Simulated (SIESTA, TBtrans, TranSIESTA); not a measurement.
# Green-function transport: Sn chain with one H atom in line, part 2 of 3

How does Sn chain with one H atom in line carry current as the voltage rises? The current runs along the third cell vector; the first and last atoms are layers of the leads.

SIESTA 5.4.2, TranSIESTA 5.4.2 and TBtrans 5.4.2; PBE, numerical atomic orbitals (SZP), PseudoDojo norm-conserving files converted to PSML; Green functions with half-infinite leads (the session's first sound run).

So far, transmission at the Fermi level: step 4 (transmission at zero bias) 2.85; step 6 (bias 0.2 V) 2.84; step 8 (bias 0.4 V) 2.82.

### 9. Self-consistent junction under bias, case first run, bias 0.6 V

This step: PBE, numerical atomic orbitals (SZP), PseudoDojo norm-conserving files converted to PSML; open system by non-equilibrium Green functions (TranSIESTA 5.4.2).

The bias moves on to 0.6 V from the last converged density.

DEV.fdf reads:

```
SystemLabel DEV
NumberOfAtoms 11
NumberOfSpecies 2
%block ChemicalSpeciesLabel
  1 50 Sn
  2 1 H
%endblock ChemicalSpeciesLabel
LatticeConstant 1.0 Ang
%block LatticeVectors
  9.000000 0.000000 0.000000
  0.000000 9.000000 0.000000
  0.000000 0.000000 27.976800
%endblock LatticeVectors
AtomicCoordinatesFormat Ang
%block AtomicCoordinatesAndAtomicSpecies
  4.500000 4.500000 1.375000 1
  4.500000 4.500000 4.125000 1
  4.500000 4.500000 6.875000 1
  4.500000 4.500000 9.625000 1
  4.500000 4.500000 12.375000 1
  4.500000 4.500000 13.988400 2
  4.500000 4.500000 15.601800 1
  4.500000 4.500000 18.351800 1
  4.500000 4.500000 21.101800 1
  4.500000 4.500000 23.851800 1
  4.500000 4.500000 26.601800 1
%endblock AtomicCoordinatesAndAtomicSpecies
XC.Functional GGA
XC.Authors PBE
PAO.BasisSize SZP
PAO.EnergyShift 0.01 Ry
PAO.SplitNorm 0.15
Mesh.Cutoff 250 Ry
ElectronicTemperature 300 K
Spin non-polarized
MaxSCFIterations 120
SCF.MustConverge true
SCF.DM.Tolerance 0.002
SCF.H.Tolerance 0.03 eV
TS.SCF.DM.Tolerance 0.0001
TS.SCF.H.Tolerance 3.675e-04 Ry
SCF.Mixer.Method Pulay
SCF.Mixer.Weight 0.1
SCF.Mixer.History 4
WriteMullikenPop 1
%block kgrid.MonkhorstPack
  1 0 0 0.0
  0 1 0 0.0
  0 0 6 0.0
%endblock kgrid.MonkhorstPack
%block TS.Elecs
  Left
  Right
%endblock TS.Elecs
%block TS.Elec.Left
  HS ELEC.TSHS
  DM-init bulk
  chemical-potential Left
  semi-inf-direction -A3
  electrode-position 1
  bulk true
  Eta 0.0001 eV
  Out-of-core true
  tbt.Out-of-core false
%endblock TS.Elec.Left
%block TS.Elec.Right
  HS ELEC.TSHS
  DM-init bulk
  chemical-potential Right
  semi-inf-direction +A3
  electrode-position end -1
  bulk true
  Eta 0.0001 eV
  Out-of-core true
  tbt.Out-of-core false
%endblock TS.Elec.Right
%block TS.ChemPots
  Left
  Right
%endblock TS.ChemPots
%block TS.ChemPot.Left
  mu V/2
  contour.eq
    begin
      C-Left
      T-Left
    end
%endblock TS.ChemPot.Left
%block TS.Contour.C-Left
  part circle
  from -50.0 eV + V/2 to -10 kT + V/2
  points 25
  method g-legendre
%endblock TS.Contour.C-Left
%block TS.Contour.T-Left
  part tail
  from prev to inf
  points 10
  method g-fermi
%endblock TS.Contour.T-Left
%block TS.ChemPot.Right
  mu -V/2
  contour.eq
    begin
      C-Right
      T-Right
    end
%endblock TS.ChemPot.Right
%block TS.Contour.C-Right
  part circle
  from -50.0 eV - V/2 to -10 kT - V/2
  points 25
  method g-legendre
%endblock TS.Contour.C-Right
%block TS.Contour.T-Right
  part tail
  from prev to inf
  points 10
  method g-fermi
%endblock TS.Contour.T-Right
TS.Elecs.Neglect.Principal true
TS.Contours.Eq.Pole 2.5 eV
%block TS.Contours.nEq
  neq
%endblock TS.Contours.nEq
%block TS.Contour.nEq.neq
  part line
  from -|V|/2 - 5 kT to |V|/2 + 5 kT
  delta 0.02 eV
  method mid-rule
%endblock TS.Contour.nEq.neq
SaveElectrostaticPotential true
DM.UseSaveDM true
SolutionMethod transiesta
TS.Voltage 0.6 eV
TS.SCF.dQ.Converge false
TS.Contours.nEq.Eta 0.005 eV
```

Started as:

```
> OMP_NUM_THREADS=1 mpirun -n 2 siesta DEV.fdf > main.scf0.6.out
```

Elapsed: 17 s, on 2 MPI ranks of Arm Neoverse V2, shared host; peak memory 0.65 GiB.

Electrostatic, mean over the points within 1.5 Å of the atoms' projections. Potential energy less that at 0 V, bias 0.6 V against z:

| z (Å) | potential energy less that at 0 V, bias 0.6 V (eV) |
| --- | --- |
| 0 | 0.300 |
| 1 | 0.279 |
| 2 | 0.258 |
| 3 | 0.237 |
| 4 | 0.216 |
| 5 | 0.198 |
| 6 | 0.193 |
| 7 | 0.203 |
| 8 | 0.141 |
| 9 | 0.00922 |
| 10 | -0.00550 |
| 11 | 0.0488 |
| 12 | 0.0700 |
| 13 | 0.0265 |
| 14 | -0.0569 |
| 15 | -0.100 |
| 16 | -0.103 |
| 17 | -0.0768 |
| 18 | -0.0539 |
| 19 | -0.0942 |
| 20 | -0.229 |
| 21 | -0.271 |
| 22 | -0.243 |
| 23 | -0.233 |
| 24 | -0.238 |
| 25 | -0.250 |
| 26 | -0.266 |
| 27 | -0.284 |

The open region is not held to a fixed charge; it ends 0.016 electron under neutrality, which is small. Over a third of the bias falls in the electrode layers or within 2 Å of them; a longer scattering region was not tried.

### 10. Transmission and current under bias, case first run, bias 0.6 V

This step: PBE, numerical atomic orbitals (SZP), PseudoDojo norm-conserving files converted to PSML; open system by non-equilibrium Green functions (TBtrans 5.4.2).

TBT.fdf reads:

```
TS.Voltage 0.6 eV
%block TBT.k
  1 0 0 0.0
  0 1 0 0.0
  0 0 1 0.0
%endblock TBT.k
%block TBT.Contour.line
  from -2.0125 eV to 2.0125 eV
  delta 0.025 eV
  method mid-rule
%endblock TBT.Contour.line
TBT.T.Bulk true
TBT.DOS.Gf true
TBT.T.Eig 3
TBT.Elecs.Eta 0.0001 eV
TBT.DOS.A true
TBT.Current.Orb true
%include DEV.fdf
```

Started as:

```
> OMP_NUM_THREADS=1 mpirun -n 2 tbtrans TBT.fdf > main.tbt0.6.out
```

Wall time 1.5 s (2 MPI ranks); peak memory 0.19 GiB.

One spin; bias 0.6 V. The transmission by energy, zero at the mean Fermi level:

energy (eV), transmission and a bar from the least value:
```
   -2.000       0.77 
   -1.900       0.80 
   -1.800       0.82 #
   -1.700       0.84 #
   -1.600       0.85 #
   -1.500       0.87 #
   -1.400       0.88 ##
   -1.300       0.89 ##
   -1.200       0.89 ##
   -1.100       0.90 ##
   -1.000       0.91 ##
   -0.900       0.91 ##
   -0.800       0.92 ##
   -0.700       0.92 ##
   -0.600       0.93 ##
   -0.500       1.95 ##################
   -0.400       2.68 ############################
   -0.300       2.77 ##############################
   -0.200       2.79 ##############################
   -0.100       2.79 ##############################
    0.000       2.77 ##############################
    0.100       2.75 #############################
    0.200       2.74 #############################
    0.300       2.74 #############################
    0.400       2.73 #############################
    0.500       2.74 #############################
    0.600       2.74 #############################
    0.700       2.73 #############################
    0.800       2.73 #############################
    0.900       2.72 #############################
    1.000       2.71 #############################
    1.100       2.70 #############################
    1.200       2.68 ############################
    1.300       2.66 ############################
    1.400       2.64 ############################
    1.500       2.62 ###########################
    1.600       2.60 ###########################
    1.700       2.58 ###########################
    1.800       2.56 ###########################
    1.900       2.55 ##########################
    2.000       2.53 ##########################
```

The current is 129 μA for both spins, so I/V is 2.77 G0. TBtrans prints one spin, half of that. By hand: Landauer's sum over the window from -0.3 to 0.3 eV: T at five even points is 2.77, 2.79, 2.77, 2.75, 2.74, Simpson's rule gives a mean of 2.77, and I ≈ 77.48 µS × 2.77 × 0.6 V = 129 μA, with sharp Fermi edges.

### 11. Transmission and current under bias, case first run, bias 0.8 V

The self-consistent run for this step, of the same form as before, is left out; it ended after 14 cycles with 0.036 electron out of balance.

Edit TBT.fdf of step 10 so:

```diff
@@ -1,2 +1,2 @@
-TS.Voltage 0.6 eV
+TS.Voltage 0.8 eV
 %block TBT.k
```

Started as:

```
> OMP_NUM_THREADS=1 mpirun -n 2 tbtrans TBT.fdf > main.tbt0.8.out
```

The job ended after 1.5 s (2 MPI ranks; peak memory 0.19 GiB).

One spin; bias 0.8 V. Table of transmission by energy, zero at the mean Fermi level:

```
energy (eV)  transmission
     -2.000         0.754
     -1.800         0.817
     -1.600         0.854
     -1.400         0.880
     -1.200         0.898
     -1.000         0.912
     -0.800         0.923
     -0.600         0.933
     -0.400          1.81
     -0.200          2.63
      0.000          2.62
      0.200          2.63
      0.400          2.68
      0.600          2.73
      0.800          2.76
      0.875          2.76
      1.000          2.75
      1.200          2.72
      1.400          2.67
      1.600          2.62
      1.800          2.57
      2.000          2.52
```

The current is 160 μA for both spins, so I/V is 2.57 G0. TBtrans prints one spin, half of that.

### 12. Transmission and current under bias, case first run, bias 1 V

The self-consistent run for this step, of the same form as before, is left out; it ended after 17 cycles with 0.076 electron out of balance.

Edit TBT.fdf of step 11 so:

```diff
@@ -1,2 +1,2 @@
-TS.Voltage 0.8 eV
+TS.Voltage 1.0 eV
 %block TBT.k
```

Started as:

```
> OMP_NUM_THREADS=1 mpirun -n 2 tbtrans TBT.fdf > main.tbt1.out
```

Run time: 1.5 s. Hardware: 2 MPI ranks; peak memory 0.2 GiB.

One spin; bias 1 V. Table of transmission by energy, zero at the mean Fermi level:

```csv
energy (eV),transmission
-2.000,0.730
-1.900,0.782
-1.800,0.816
-1.700,0.842
-1.600,0.861
-1.500,0.876
-1.400,0.889
-1.300,0.900
-1.200,0.908
-1.100,0.916
-1.000,0.923
-0.900,0.928
-0.800,0.933
-0.700,0.938
-0.600,0.942
-0.500,0.946
-0.400,0.949
-0.300,1.44
-0.200,2.07
-0.100,2.22
0.000,2.30
0.100,2.38
0.200,2.46
0.300,2.55
0.400,2.63
0.500,2.70
0.600,2.76
0.700,2.81
0.800,2.83
0.900,2.84
1.000,2.83
1.100,2.81
1.200,2.77
1.300,2.73
1.400,2.69
1.500,2.65
1.600,2.60
1.700,2.56
1.800,2.52
1.900,2.48
2.000,2.44
```

The current is 161 μA for both spins, so I/V is 2.08 G0. TBtrans prints one spin, half of that.

### 13. The I-V curve, case first run

This step: PBE, numerical atomic orbitals (SZP), PseudoDojo norm-conserving files converted to PSML; open system by non-equilibrium Green functions (SIESTA post-processed).

The currents of all voltages are gathered, beside the estimate that a fixed zero-bias T(E) would give.

Current through one cell, both spins against bias:

```csv
bias (V),self-consistent (μA),from the zero-bias transmission (μA)
0.000,0,0
0.200,44.0,44.1
0.400,87.4,88.2
0.600,129,132
0.800,160,176
1.000,161,220
```

### 14. Self-consistent junction under bias, case bias reversed, bias -0.2 V

This step: PBE, numerical atomic orbitals (SZP), PseudoDojo norm-conserving files converted to PSML; open system by non-equilibrium Green functions (TranSIESTA 5.4.2).

The bias is reversed, starting again from a zero-bias density: -0.2 V.

Edit DEV.fdf of step 9 so:

```diff
@@ -134,3 +134,3 @@
 SolutionMethod transiesta
-TS.Voltage 0.6 eV
+TS.Voltage -0.2 eV
 TS.SCF.dQ.Converge false
```

Started as:

```
> OMP_NUM_THREADS=1 mpirun -n 2 siesta DEV.fdf > reverse.scf-0.2.out
```

Elapsed: 13 s, on 2 MPI ranks; peak memory 0.66 GiB.

Electrostatic, mean over the points within 1.5 Å of the atoms' projections. The potential energy less that at 0 V, bias -0.2 V by z:

```
z (Å)  potential energy less that at 0 V, bias -0.2 V (eV)
    0                                               -0.100
    1                                              -0.0939
    2                                              -0.0880
    3                                              -0.0827
    4                                              -0.0782
    5                                              -0.0759
    6                                              -0.0788
    7                                              -0.0875
    8                                              -0.0708
    9                                              -0.0224
   10                                              -0.0104
   11                                              -0.0187
   12                                              -0.0256
   13                                              -0.0217
   14                                             -0.00832
   15                                              0.00995
   16                                               0.0183
   17                                               0.0131
   18                                              0.00269
   19                                               0.0143
   20                                               0.0627
   21                                               0.0803
   22                                               0.0736
   23                                               0.0727
   24                                               0.0766
   25                                               0.0822
   26                                               0.0883
   27                                               0.0946
```

The open region is not held to a fixed charge; it ends 0.0037 electron under neutrality, which is small. Over a third of the bias falls in the electrode layers or within 2 Å of them; a longer scattering region was not tried.

### 15. Transmission and current under bias, case bias reversed, bias -0.2 V

This step: PBE, numerical atomic orbitals (SZP), PseudoDojo norm-conserving files converted to PSML; open system by non-equilibrium Green functions (TBtrans 5.4.2).

Edit TBT.fdf of step 12 so:

```diff
@@ -1,2 +1,2 @@
-TS.Voltage 1.0 eV
+TS.Voltage -0.2 eV
 %block TBT.k
```

Started as:

```
> OMP_NUM_THREADS=1 mpirun -n 2 tbtrans TBT.fdf > reverse.tbt-0.2.out
```

Run time: 1.5 s. Hardware: 2 MPI ranks; peak memory 0.2 GiB.

One spin; bias -0.2 V. Transmission against energy, zero at the mean Fermi level:

| energy (eV) | transmission |
| --- | --- |
| -2.000 | 0.790 |
| -1.900 | 0.812 |
| -1.800 | 0.829 |
| -1.700 | 0.844 |
| -1.600 | 0.857 |
| -1.500 | 0.868 |
| -1.400 | 0.877 |
| -1.300 | 0.886 |
| -1.200 | 0.893 |
| -1.100 | 0.900 |
| -1.000 | 0.906 |
| -0.900 | 0.912 |
| -0.800 | 0.917 |
| -0.700 | 2.80 |
| -0.675 | 2.91 |
| -0.600 | 2.84 |
| -0.500 | 2.84 |
| -0.400 | 2.85 |
| -0.300 | 2.86 |
| -0.200 | 2.86 |
| -0.100 | 2.85 |
| 0.000 | 2.84 |
| 0.100 | 2.83 |
| 0.200 | 2.82 |
| 0.300 | 2.80 |
| 0.400 | 2.79 |
| 0.500 | 2.77 |
| 0.600 | 2.76 |
| 0.700 | 2.74 |
| 0.800 | 2.72 |
| 0.900 | 2.71 |
| 1.000 | 2.69 |
| 1.100 | 2.68 |
| 1.200 | 2.66 |
| 1.300 | 2.65 |
| 1.400 | 2.63 |
| 1.500 | 2.62 |
| 1.600 | 2.60 |
| 1.700 | 2.58 |
| 1.800 | 2.57 |
| 1.900 | 2.55 |
| 2.000 | 2.53 |

The current is -44.0 μA for both spins, so I/V is 2.84 G0. TBtrans prints one spin, half of that. By hand: Landauer's sum over the window from -0.1 to 0.1 eV: T at five even points is 2.85, 2.85, 2.84, 2.84, 2.83, Simpson's rule gives a mean of 2.84, and I ≈ 77.48 µS × 2.84 × -0.2 V = -44.0 μA, with sharp Fermi edges.

### 16. Transmission and current under bias, case bias reversed, bias -0.4 V

The self-consistent run for this step, of the same form as before, is left out; it ended after 9 cycles with 0.0077 electron out of balance.

Edit TBT.fdf of step 15 so:

```diff
@@ -1,2 +1,2 @@
-TS.Voltage -0.2 eV
+TS.Voltage -0.4 eV
 %block TBT.k
```

Started as:

```
> OMP_NUM_THREADS=1 mpirun -n 2 tbtrans TBT.fdf > reverse.tbt-0.4.out
```

The job ended after 1.5 s (2 MPI ranks; peak memory 0.21 GiB).

One spin; bias -0.4 V. Transmission against energy, zero at the mean Fermi level:

| energy (eV) | transmission |
| --- | --- |
| -2.000 | 0.784 |
| -1.900 | 0.808 |
| -1.800 | 0.827 |
| -1.700 | 0.843 |
| -1.600 | 0.856 |
| -1.500 | 0.867 |
| -1.400 | 0.877 |
| -1.300 | 0.886 |
| -1.200 | 0.894 |
| -1.100 | 0.901 |
| -1.000 | 0.907 |
| -0.900 | 0.912 |
| -0.800 | 0.918 |
| -0.700 | 0.923 |
| -0.600 | 2.37 |
| -0.500 | 2.76 |
| -0.400 | 2.80 |
| -0.300 | 2.83 |
| -0.200 | 2.84 |
| -0.100 | 2.83 |
| 0.000 | 2.82 |
| 0.100 | 2.81 |
| 0.200 | 2.79 |
| 0.300 | 2.78 |
| 0.400 | 2.77 |
| 0.500 | 2.76 |
| 0.600 | 2.75 |
| 0.700 | 2.74 |
| 0.800 | 2.73 |
| 0.900 | 2.71 |
| 1.000 | 2.70 |
| 1.100 | 2.68 |
| 1.200 | 2.67 |
| 1.300 | 2.65 |
| 1.400 | 2.63 |
| 1.500 | 2.62 |
| 1.600 | 2.60 |
| 1.700 | 2.58 |
| 1.800 | 2.57 |
| 1.900 | 2.55 |
| 2.000 | 2.53 |

The current is -87.4 μA for both spins, so I/V is 2.82 G0. TBtrans prints one spin, half of that.

### 17. Self-consistent junction under bias, case bias reversed, bias -0.6 V

This step: PBE, numerical atomic orbitals (SZP), PseudoDojo norm-conserving files converted to PSML; open system by non-equilibrium Green functions (TranSIESTA 5.4.2).

The bias moves on to -0.6 V from the last converged density.

Edit DEV.fdf of step 14 so:

```diff
@@ -134,3 +134,3 @@
 SolutionMethod transiesta
-TS.Voltage -0.2 eV
+TS.Voltage -0.6 eV
 TS.SCF.dQ.Converge false
```

Started as:

```
> OMP_NUM_THREADS=1 mpirun -n 2 siesta DEV.fdf > reverse.scf-0.6.out
```

The job ended after 16 s (2 MPI ranks; peak memory 0.64 GiB).

Electrostatic, mean over the points within 1.5 Å of the atoms' projections. The potential energy less that at 0 V, bias -0.6 V by z:

```csv
z (Å),"potential energy less that at 0 V, bias -0.6 V (eV)"
0,-0.300
1,-0.281
2,-0.263
3,-0.248
4,-0.236
5,-0.231
6,-0.242
7,-0.269
8,-0.225
9,-0.0910
10,-0.0546
11,-0.0770
12,-0.103
13,-0.0982
14,-0.0555
15,0.0288
16,0.0698
17,0.0486
18,-0.00723
19,0.0107
20,0.144
21,0.203
22,0.194
23,0.200
24,0.218
25,0.239
26,0.261
27,0.282
```

The open region is not held to a fixed charge; it ends 0.017 electron under neutrality, which is small. Over a third of the bias falls in the electrode layers or within 2 Å of them; a longer scattering region was not tried.

### 18. Transmission and current under bias, case bias reversed, bias -0.6 V

This step: PBE, numerical atomic orbitals (SZP), PseudoDojo norm-conserving files converted to PSML; open system by non-equilibrium Green functions (TBtrans 5.4.2).

Edit TBT.fdf of step 16 so:

```diff
@@ -1,2 +1,2 @@
-TS.Voltage -0.4 eV
+TS.Voltage -0.6 eV
 %block TBT.k
```

Started as:

```
> OMP_NUM_THREADS=1 mpirun -n 2 tbtrans TBT.fdf > reverse.tbt-0.6.out
```

Run time: 1.5 s. Hardware: 2 MPI ranks; peak memory 0.21 GiB.

(Part 2 of 3 ends here.)

[Logs are printed without paths, hosts, clocks, repeated set-up lines and the standing remarks that a program may print on its own settings, such as how far it seeks lower states.]

[Hosts, paths, dates, database ids (printed as entryN), source tags and the programs' standing remarks are cut or masked in the printed files.]
